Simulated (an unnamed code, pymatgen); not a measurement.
## Indexing a powder pattern

Radiation: neutrons of λ = 1.594 Å. One phase. Its formula is Lu0.7Er0.3Li4.

Calculated pattern (pymatgen): kinematic powder neutron diffraction, constant wavelength, bound coherent scattering lengths of natural elements, Lorentz factor 1/(sin² θ cos θ), nuclear scattering alone, no thermal factor. In this Laue class inequivalent planes fall at the same angle; a line is named by one strong member, which may differ between radiations. Listed are the 25 strongest lines between 10° and 80°.

```tsv
2θ (°)	d (Å)	I
16.345	5.6065	100.0
23.195	3.9644	46.2
29.358	3.1451	46.2
33.035	2.8033	15.0
37.068	2.5073	8.8
37.745	2.4639	52.5
44.773	2.0927	22.6
47.416	1.9822	21.3
50.487	1.8688	19.2
51.018	1.8507	41.0
53.428	1.7729	9.5
56.754	1.6769	29.9
58.217	1.6383	19.3
60.904	1.5726	16.5
61.667	1.5550	11.4
66.081	1.4618	9.3
67.258	1.4391	9.3
68.590	1.4145	6.4
69.308	1.4016	1.8
71.765	1.3598	11.5
72.197	1.3527	30.1
74.186	1.3215	1.2
75.890	1.2961	21.2
78.266	1.2628	20.4
78.949	1.2537	8.7
```

Q: What are the crystal system, the lattice parameters and the possible space groups?

The lines index on tetragonal axes, where 1/d² = (h² + k²)/a² + l²/c². Least squares over the listed lines gives 1/a² = 0.015907 and 1/c² = 0.085186 Å⁻².

| 2θ (°) | 1/d² obs | hkl | 1/d² calc |
| --- | --- | --- | --- |
| 16.345 | 0.03181 | 110 | 0.03181 |
| 23.195 | 0.06362 | 200 | 0.06363 |
| 29.358 | 0.10109 | 101 | 0.10109 |
| 33.035 | 0.12725 | 220 | 0.12725 |
| 37.068 | 0.15907 | 310 | 0.15907 |
| 37.745 | 0.16472 | 121 | 0.16472 |
| 44.773 | 0.22835 | 301 | 0.22835 |
| 47.416 | 0.25451 | 400 | 0.25451 |
| 50.487 | 0.28632 | 330 | 0.28632 |
| 51.018 | 0.29197 | 321 | 0.29197 |
| 53.428 | 0.31814 | 240 | 0.31813 |
| 56.754 | 0.35560 | 411 | 0.35560 |
| 58.217 | 0.37255 | 112 | 0.37256 |
| 60.904 | 0.40438 | 202 | 0.40437 |
| 61.667 | 0.41357 | 510 | 0.41357 |
| 66.081 | 0.46800 | 222 | 0.46800 |
| 67.258 | 0.48285 | 431, 501 | 0.48285 |
| 68.590 | 0.49980 | 312 | 0.49981 |

(The table shows the first 18 lines; the rest index alike.) Cell: a = 7.9289 Å, c = 3.4262 Å; volume 215.4 Å³.

All indices obey h+k+l=2n, so the lattice is body-centred (I). The space group sets no further condition on zones or rows. Absences alone leave I4, I-4, I4/m, I422, I4mm, I-4m2, I-42m and I4/mmm; intensities must choose among them. The listed lines don't settle it: they also obey conditions that the true group lacks (for one, 00l: l=4n), since the lines that break them are weak, overlapped or out of range. Groups such as I4_1 and I4_122, each with conditions of its own, can't be excluded from this list.

In the model, 2 formula units of Lu0.7Er0.3Li4 fill the cell, 21.5 Å³ a site, density 3.09 g/cm³.

Structure used (Lu0.7Er0.3Li4, I4/m (no. 87)):

```
site   atom       x       y    z  occupancy
  2a  Lu/Er       0       0    0    0.7/0.3
  8h     Li  0.8777  0.6742  1/2          1
```

A made-up structure: cell and coordinates come from a PBE relaxation of a made-up starting structure. For this simulation it was changed by hand, without relaxation: Er replaces 0.3 of the Lu.

Run times and hardware (Li4Lu), all on 4 threads of Arm Neoverse N1, shared host:

| program | run | level | atoms | k-mesh | cutoff | wall time |
| --- | --- | --- | --- | --- | --- | --- |
| pymatgen | neutron powder pattern | – | – | – | – | 2 s |
| unnamed code | cell relaxation | PBE | 5 | 7×7×7 | 420 eV | 63 s |

[Logs are printed without paths, hosts, clocks, repeated set-up lines and the standing remarks that a program may print on its own settings, such as how far it seeks lower states.]

[A formula made up here can match a known compound.]
